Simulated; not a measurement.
**BAs (honeycomb monolayer): band edges against the vacuum level**

Aim: where the band edges of BAs (honeycomb monolayer) lie below the vacuum, level by level.

Calculated with an electronic-structure code; density functionals and G0W0, plane waves, PAW, Coulomb interaction cut off across the vacuum.

**1. The structure**

The cell holds 2 atoms: 1 B and 1 As. Cell: a = 3.384 Å, b = 3.384 Å, c = 23.200 Å, α = 90.0°, β = 90.0°, γ = 120.0°. Vacuum lies along c.

The structure was relaxed with PBE. The runs that relaxed it are not among those shown. The default PAW set here is soft_2. Its files were made with PBE. The Coulomb interaction is cut off across the vacuum.

**2. PBE, 6×6×1 mesh**

Levels along a band path, at the cheap level, show where the edges lie and whether the meshes to come will hold them.

This step: DFT, PBE, plane waves, PAW.

Contents of input.yaml:

```yaml
crystal:
  lattice:
    - [3.3844929256, 0.0, 0.0]
    - [-1.6922464628, 2.9310568525, 0.0]
    - [0.0, 0.0, 23.2]
  atoms:
    - { symbol: B, position: [0.3333333333, 0.6666666667, 0.4998895178] }
    - { symbol: As, position: [0.6666666667, 0.3333333333, 0.5001104822] }
  periodic: [true, true, false]
kpoints:
  mp_grid: { grid: [6, 6, 1] }
  band_path:
    path:
      - [0, 0, 0]
      - [0.5, 0, 0]
      - [0.3333333333333, 0.3333333333333, 0]
      - [0, 0, 0]
    npoints: 10
hamiltonian:
  xc: pbe
scf:
  occupations: { method: fermi_dirac, width: 0.02 }
  n_extra_bands: 4
output:
  eigenvalues: true
  write_density: true
  write_potential: true
  elf: true
  volumetric_format: npy
```

Command:

```bash
$ dft run input.yaml --threads 3 --pin off --max-ram 92160MiB --backend cuda --events-out ev --progress --plain --runs-dir out --devices 1 --max-vram 13GiB  # rebuilt from the run's record
```

Numbers of over 12 decimals in the logs are rounded to 6 here.

What it wrote:

```text
scf.n_extra_bands = 4 over 9 filled bands (N_el = 18.0): the run solves 13 bands
GPUs: using 1 of 1 available (devices: 1).
Engine: dft, x86_64-unknown-linux-gnu
Pseudopotentials: kind: paw
Pseudopotential: B, paw, valence charge 3, recommended cutoff 420 eV (normal), B.paw
Pseudopotential: As, paw, valence charge 15, recommended cutoff 420 eV (normal), As.paw
Functional definition: PBE
  parameter kappa = 0.804
  parameter beta = 0.066725
  exchange = pbe_x(kappa = kappa, mu = beta*pi^2/3)
  correlation = pbe_c(beta = beta)
device memory: the entry about to start is reckoned to put 2.3 GiB on a device that reports 48.4 GiB free (of which the cap on the GPU budget leaves the run 13.0 GiB)
GPU FFT provider: cuFFT
GPU libraries: cuBLAS 13.8.2, cuFFT 12.4.0, cuSOLVER 12.3.4
Crystal: 2 atoms, lattice volume = 230.147 Å³
Basis set: ecut = 420 eV, 4517 PW (Γ)
Bands: 13, of which v1, the nominal top of the filled ones, is band 9 counted from 1 (8 counted from 0)
Symmetry: 6 space group operations
Space group: P3m1 (ITA 156), of the structure as read, at distance tolerance 6.1e-5 Å
k-points: 7 of 36 (time reversal used)
Non-local potential: B, projectors of the file, l = 0: 2, l = 1: 2, l = 2: 1
Non-local potential: As, projectors of the file, l = 0: 2, l = 1: 2, l = 2: 3, l = 3: 1
PAW form: soft (Blöchl's): semilocal exchange-correlation on the pseudo side does not see the compensation charge
PAW one-centre angular grid: B, 110 points (default); XC on 64 Gauss nodes
PAW one-centre angular grid: As, 590 points (default); XC on 64 Gauss nodes
Initial density: superposition of atomic densities (neutral atoms: chi_scale 0, normalization atom), corrected by the library's trained network
Initial wavefunctions: pseudopotential atomic-orbital guess
GPU buffer pool allocated for 92160 grid points (all kernels)
GPU transforms: local potential and band sums: pruned to the plane-wave sphere, on 24×24×160
Functional: x = pbe(κ = 0.804, μ = 0.219515), c = pbe(β = 0.066725)
SCF iter   1: F=—  HF=-5011.327697 eV  |F-HF|=—  |Δ(HF+E_count)|=         —  Δρ=7.76e-4  dr2=1.09e-3  ethr=1.77e-3  ⟨swp⟩=9.4  Hψ=719  notcnv=0
preconditioner: auto → none  [insulator: Δε(μ)=0.726 eV  Ē_g=10.943 eV  σ=0.020 eV  W_gap=1.00  n_scr=12 (ndim 8)  ℏωp=6.9 eV  f_vac=0.805  D(μ)=0.00/eV (n_scr^D=0)  ε∞_Penn≈1.4]
SCF iter   2: F=—  HF=-5011.328821 eV  |F-HF|=—  |Δ(HF+E_count)|=   1.12e-3  Δρ=3.20e-4  dr2=1.79e-4  ethr=6.06e-6  ⟨swp⟩=4.6  Hψ=314  notcnv=0
SCF iter   3: F=—  HF=-5011.329522 eV  |F-HF|=—  |Δ(HF+E_count)|=   7.01e-4  Δρ=1.32e-4  dr2=3.89e-5  ethr=9.96e-7  ⟨swp⟩=3.3  Hψ=171  notcnv=0
SCF iter   4: F=—  HF=-5011.329648 eV  |F-HF|=—  |Δ(HF+E_count)|=   1.26e-4  Δρ=1.62e-5  dr2=5.66e-7  ethr=2.16e-7  ⟨swp⟩=3.7  Hψ=209  notcnv=0
SCF iter   5: F=—  HF=-5011.329648 eV  |F-HF|=—  |Δ(HF+E_count)|=   1.30e-7  Δρ=6.31e-6  dr2=1.08e-7  ethr=3.15e-9  ⟨swp⟩=2.9  Hψ=199  notcnv=0
SCF iter   6: F=—  HF=-5011.329648 eV  |F-HF|=—  |Δ(HF+E_count)|=   9.76e-8  Δρ=3.17e-6  dr2=1.26e-7  ethr=5.56e-10  ⟨swp⟩=7.3  Hψ=366  notcnv=0
iter 7 met the thresholds in force, and the SCF goes on: an eigenvalue changes by 10.28 meV, over its tolerance of 10.00 meV (output.eigenvalues, Limitations)
SCF iter   7: F=-5011.329648 eV  HF=-5011.329648 eV  |F-HF|=2.29e-8  |Δ(HF+E_count)|=   5.25e-8  Δρ=1.31e-6  dr2=4.05e-9  ethr=5.56e-10  ⟨swp⟩=3.1  Hψ=309  notcnv=0
SCF iter   8: F=-5011.329648 eV  HF=-5011.329648 eV  |F-HF|=2.18e-9  |Δ(HF+E_count)|=   2.64e-8  Δρ=2.63e-7  dr2=1.13e-10  ethr=2.25e-11  ⟨swp⟩=3.4  Hψ=399  notcnv=0
SCF 1 converged in 8 iterations: F = -5011.329648 eV  dr2 = 1.13e-10
[...]
device memory: the entry about to start is reckoned to put 1.1 GiB on a device that reports 48.6 GiB free (of which the cap on the GPU budget leaves the run 13.0 GiB)
NSCF: frozen V_eff on 31 k-points, pencils in batches of 32, up to order 60
WARN: The output density's exchange-correlation potential varies sharply where the density is thin. Do not read a vacuum level from v_tot or v_xc, or from such a field of the output density. On a cell that repeats whose density bears no net charge and no dipole along the vacuum's axis use v_es (v_loc + v_h of the components); under efield.dipole_correction with no amplitude use v_es + v_field, which holds any externa [...]
SCF converged after 8 iterations
an eigenvalue changed by more than its tolerance at an iteration that met the thresholds in force, so the SCF went on 1 time: the last check found none over its tolerance
Free energy (F): -5011.329648 eV
Harris-Foulkes:  -5011.329648 eV  (|F-HF|=2.18e-9)
Internal energy: -5011.329648 eV  (E = F + TS)
E sigma→0 (E₀):  -5011.329648 eV
Fermi energy:    -4.531093 eV
--- Per-component energies (eV) ---
  E_band       = -491.629319
  E_kinetic    = 149.298295
  E_local      = -17214.817377  (includes V_loc(G=0)·N_el)
  E_nonlocal   = -657.570604
  E_hartree    = 8559.767900
  E_xc         = -109.689388
  E_vxc        = -115.218052  (∫ρ·V_xc dr)
  E_paw        = -1915.182017  (= ΣΔE_a)
  E_vpaw       = 227.142203  (= ΣTr[D̂ρ^β])
  E_aug_tail   = 0.000004  (compensation charges beyond the density's cutoff)
  E_ewald      = 6176.863540
  E_smearing   = -0.000000  (= −TS)
  E_closure    = 0.000000  (closes the sum)
  Σ components = -5011.329648   (vs F -5011.329648, Δ=0.00e0)
--- Band table (eV; the first three rows and the last of 7) ---
  k-point 0: bands = [... 5 lower, -18.7268, -8.8248, -6.4474, -6.4474, -1.3037 (-1.3038°), -1.1152 (-1.1153°), -0.2589, -0.0926]
  k-point 1: bands = [... 5 lower, -18.3464, -8.4583, -8.3931, -7.1421, -1.2674 (-1.2674°), -0.7775 (-0.7777°), 0.2000, 0.9800]
  k-point 2: bands = [... 5 lower, -17.2868, -11.4522, -8.1194, -7.1683, -2.0915, -1.6149, 0.6112, 1.6443]
  k-point 6: bands = [... 5 lower, -15.8380, -12.8044, -10.8916, -4.9014, -4.1607, 1.5103, 1.6895, 3.5662]
  ° read free of the cell's end (the report's vacuum.weakly_bound_levels)
```

The job ended after 7.4 s (1 × NVIDIA H100 80GB HBM3 (shared by 6 runs) with 3 threads of AMD EPYC 7R13 (Zen 3), shared host; peak memory 0.97 GiB).

The column dr2 measures how far the density is from self-consistency, as an energy; F and HF (Harris–Foulkes) agree once it is small.

This step gave:

```yaml
filled_bands: 9
gap: 0.7407 eV
valence_top_at: K
conduction_bottom_at: K
least_direct_gap: 0.7407 eV
cell_height: 23.2 Å
thickness_between_outer_atoms: 0.005126 Å
ionisation_potential_top_face: 4.900 eV
electron_affinity_top_face: 4.159 eV
```

The gap is direct, at (0.333, 0.333, 0.000).

Table of planar mean of the electrostatic potential energy by height above the sheet's middle:

```tsv
height above the sheet's middle (Å)	planar mean of the electrostatic potential energy (eV)
-6.5	0.00185
-6.0	0.00185
-5.5	0.00185
-5.0	0.00182
-4.5	0.00172
-4.0	0.00131
-3.5	-5.5e-4
-3.0	-0.00921
-2.5	-0.0472
-2.0	-0.213
-1.5	-0.924
-1.0	-3.89
-0.5	-11.6
0.0	-15.1
0.5	-11.6
1.0	-3.92
1.5	-0.934
2.0	-0.218
2.5	-0.0513
3.0	-0.0130
3.5	-0.00428
4.0	-0.00240
4.5	-0.00200
5.0	-0.00189
5.5	-0.00186
6.0	-0.00186
6.5	-0.00186
```

**3. HSE06, 6×6×1 mesh**

The screened hybrid is the usual rung above semilocal functionals: a quarter of exact exchange, cut off beyond a few ångström.

This step: DFT, HSE06, plane waves, PAW.

Contents of input.yaml:

```yaml
crystal:
  lattice:
    - [3.3844929256, 0.0, 0.0]
    - [-1.6922464628, 2.9310568525, 0.0]
    - [0.0, 0.0, 23.2]
  atoms:
    - { symbol: B, position: [0.3333333333, 0.6666666667, 0.4998895178] }
    - { symbol: As, position: [0.6666666667, 0.3333333333, 0.5001104822] }
  periodic: [true, true, false]
kpoints:
  mp_grid: { grid: [6, 6, 1] }
  band_path:
    path: [[0.0, 0.0, 0.0], [0.5, 0.0, 0.0], [0.3333333333, 0.3333333333, 0.0]]
    npoints: 1
hamiltonian:
  xc: hse06
scf:
  occupations: { method: fixed }
  n_extra_bands: 4
  convergence: { dr2_threshold: 1.0e-10 }
output:
  eigenvalues: true
```

What it wrote:

```text
[...]
GPUs: using 1 of 1 available (devices: 1).
[...]
davidson cushion auto → on  (no smearing: the cushion is to keep the highest requested band from converging to the state above it; pin scf.eigensolver.cushion to override)
[...]
GPU FFT provider: cuFFT
GPU libraries: cuBLAS 13.8.2, cuFFT 12.4.0, cuSOLVER 12.3.4
Crystal: 2 atoms, lattice volume = 230.147 Å³
Basis set: ecut = 420 eV, 4517 PW (Γ)
Bands: 13, of which v1, the nominal top of the filled ones, is band 9 counted from 1 (8 counted from 0)
Symmetry: 6 space group operations
[...]
k-points: 7 of 36 (time reversal used)
[...]
GPU buffer pool allocated for 92160 grid points (all kernels)
[...]
SCF iter   1: F=—  HF=-5011.325183 eV  |F-HF|=—  |Δ(HF+E_count)|=         —  Δρ=7.41e-4  dr2=1.11e-3  ethr=1.77e-3  ⟨swp⟩=15.1  Hψ=545  notcnv=0
[...]
NSCF: frozen V_eff on 3 k-points
hybrid SCF converged: 2 outer / 16 inner (+3 warm-up), last move |dexx| = 7.09e-7 eV, tail = 1.21e-8 eV
Stability not checked: this state was not tested for a lower state beside it, because the functional holds exact exchange (a hybrid, or Hartree-Fock), whose exchange loop this test does not read (fock_operator; see scf.lower_state_search)
Free energy (F): -5012.593831 eV
Frozen-core exchange: fock
[...]
Internal energy: -5012.593831 eV  (E = F + TS)
E sigma→0 (E₀):  -5012.593831 eV
Fermi energy:    -5.218364 eV
[...]
--- Band table (eV; the first three rows and the last of 7) ---
  k-point 0: bands = [... 5 lower, -20.6013, -9.7051, -7.1264, -7.1264, -1.1309, -0.5197, -0.1764, 0.3887]
  k-point 1: bands = [... 5 lower, -20.1758, -9.2807, -9.2064, -7.8692, -0.8071, -0.6166, 0.2975, 1.0240]
  k-point 2: bands = [... 5 lower, -18.9814, -12.6070, -8.9359, -7.7848, -1.7065, -1.2267, 0.7834, 1.7427]
  k-point 6: bands = [... 5 lower, -17.2935, -14.2067, -11.9372, -5.2184, -4.0464, 1.7744, 2.3948, 3.9531]
  the weakly bound empty levels are not read free of the cell's end (exact_exchange)
```

The job ended after 18 s (1 × NVIDIA H100 80GB HBM3 (shared by 6 runs) with 3 threads; peak memory 1.4 GiB).

Numbers from this step:

* gap: 1.172 eV
* valence top at: K
* conduction bottom at: K
* least direct gap: 1.172 eV
* cell height: 23.2 Å
* thickness between outer atoms: 0.005126 Å
* ionisation potential (top face): 5.217 eV
* electron affinity (top face): 4.045 eV
* exact-exchange fraction: 0.25

The gap stands +0.43 eV against PBE.

**4. PBE0, 6×6×1 mesh**

PBE0 differs from HSE06 by long-range exchange, so the pair shows what that tail is worth.

This step: DFT, PBE0, plane waves, PAW.

Edit input.yaml of step 3 so:

```diff
@@ -15,3 +15,3 @@
 hamiltonian:
-  xc: hse06
+  xc: pbe0
 scf:
@@ -19,3 +19,2 @@
   n_extra_bands: 4
-  convergence: { dr2_threshold: 1.0e-10 }
 output:
```

What it wrote:

```text
[...]
GPUs: using 1 of 1 available (devices: 1).
[...]
GPU FFT provider: cuFFT
GPU libraries: cuBLAS 13.8.2, cuFFT 12.4.0, cuSOLVER 12.3.4
Crystal: 2 atoms, lattice volume = 230.147 Å³
Basis set: ecut = 420 eV, 4517 PW (Γ)
Bands: 13, of which v1, the nominal top of the filled ones, is band 9 counted from 1 (8 counted from 0)
Symmetry: 6 space group operations
[...]
k-points: 7 of 36 (time reversal used)
[...]
--- Band table (eV; the first three rows and the last of 7) ---
  k-point 0: bands = [... 5 lower, -21.0358, -10.1298, -7.4915, -7.4915, -0.8289, -0.1628, -0.0082, 0.6111]
  k-point 1: bands = [... 5 lower, -20.6098, -9.6715, -9.6258, -8.2415, -0.4528, -0.3095, 0.4696, 1.0851]
  k-point 2: bands = [... 5 lower, -19.4143, -13.0269, -9.3185, -8.1861, -1.3467, -0.8478, 1.0875, 1.9189]
  k-point 6: bands = [... 5 lower, -17.7225, -14.6308, -12.3574, -5.5146, -3.7569, 2.1323, 2.7844, 4.3152]
  the weakly bound empty levels are not read free of the cell's end (exact_exchange)
[key lines of the parts left out:]
Free energy (F): -5012.601148 eV
Fermi energy:    -5.514639 eV
```

Run time: 11 s. Hardware: 1 × NVIDIA H100 80GB HBM3 (shared by 6 runs) with 3 threads; peak memory 1.4 GiB; 15 s of CPU time.

This step gave:

```
gap                             : 1.758 eV
valence top at                  : K
conduction bottom at            : K
least direct gap                : 1.758 eV
ionisation potential (top face) : 5.514 eV
electron affinity (top face)    : 3.756 eV
```

The gap stands +1.02 eV against PBE.

**5. G0W0@PBE, 108 bands, 9×9×1 mesh**

Now the one-shot GW correction: screening in the RPA, then the self-energy of the levels asked for.

This step: G0W0 on PBE, plane waves, PAW.

Contents of input.yaml:

```yaml
crystal:
  lattice:
    - [3.3844929256, 0.0, 0.0]
    - [-1.6922464628, 2.9310568525, 0.0]
    - [0.0, 0.0, 23.2]
  atoms:
    - { symbol: B, position: [0.3333333333, 0.6666666667, 0.4998895178] }
    - { symbol: As, position: [0.6666666667, 0.3333333333, 0.5001104822] }
  periodic: [true, true, false]
kpoints:
  mp_grid: { grid: [9, 9, 1] }
hamiltonian:
  xc: pbe
scf:
  occupations: { method: fixed }
gw:
  n_empty_bands: 99
  ecut_chi: 33.0
  qp_bands: [v2, c2]
  qp_kpoints: band_edges
  screening: { model: contour_deformation }
```

What it wrote:

```text
GPUs: using 1 of 1 available (devices: 1).
[...]
GPU FFT provider: cuFFT
GPU libraries: cuBLAS 13.8.2, cuFFT 12.4.0, cuSOLVER 12.3.4
Crystal: 2 atoms, lattice volume = 230.147 Å³
Basis set: ecut = 420 eV, 4517 PW (Γ)
Bands: 13, of which v1, the nominal top of the filled ones, is band 9 counted from 1 (8 counted from 0)
Symmetry: 6 space group operations
[...]
k-points: 12 of 81 (time reversal used)
[...]
10    11      0.5700    -8.0295    -4.3812   -13.7982  0.6069     1.5298     1.9575  root ?
    11     8    -10.8892   -17.0813     3.9035   -13.0831  0.5420   -10.9860   -10.9839  root ?
    11     9     -4.9079   -13.4672     0.7219   -12.7283  0.6459    -4.9249    -4.9248  root
    11    10     -4.1525    -7.9116    -2.6406   -11.0685  0.6391    -3.5658    -3.6362  root
    11    11      1.5111    -3.2744    -3.6410    -7.1552  0.6767     1.7579     1.7508  root
[key lines of the parts left out:]
SCF converged after 6 iterations
Free energy (F): -5011.342156 eV
Fermi energy:    -4.907920 eV
```

It took 20 s on 1 × NVIDIA H100 80GB HBM3 (shared by 6 runs) with 3 threads; peak memory 1.2 GiB.

This step gave:

* bands summed: 108
* plane waves in the screening matrix: 111
* G0W0 gap on the mesh: 1.289 eV
* k of the valence top: 0.3333, 0.3333, 0
* k of the conduction bottom: 0.3333, 0.3333, 0
* starting gap on the mesh: 0.7554 eV
* least direct G0W0 gap on the computed points: 1.289 eV

The gap on the mesh goes from 0.76 eV to 1.29 eV, a correction of +0.53 eV. Between the two edge states, bare exchange in place of the xc potential would open the gap by 3.90 eV, and correlation takes back 3.36 eV.

[end of part 1 of 2]

[Paths, hosts, dates, memory and timing lines, banners, echoed tables and standing remarks are left out of the program output.]

[Logs are printed without paths, hosts, clocks, repeated set-up lines and the standing remarks that a program may print on its own settings, such as how far it seeks lower states.]

[Runs of the session that timed out or met a known fault of the program may be left out.]

[Cells called generated may have been cut or substituted from an entry of the Crystallography Open Database or the Materials Project.]

[Hosts, paths, dates, database ids (printed as entryN), source tags and the programs' standing remarks are cut or masked in the printed files.]
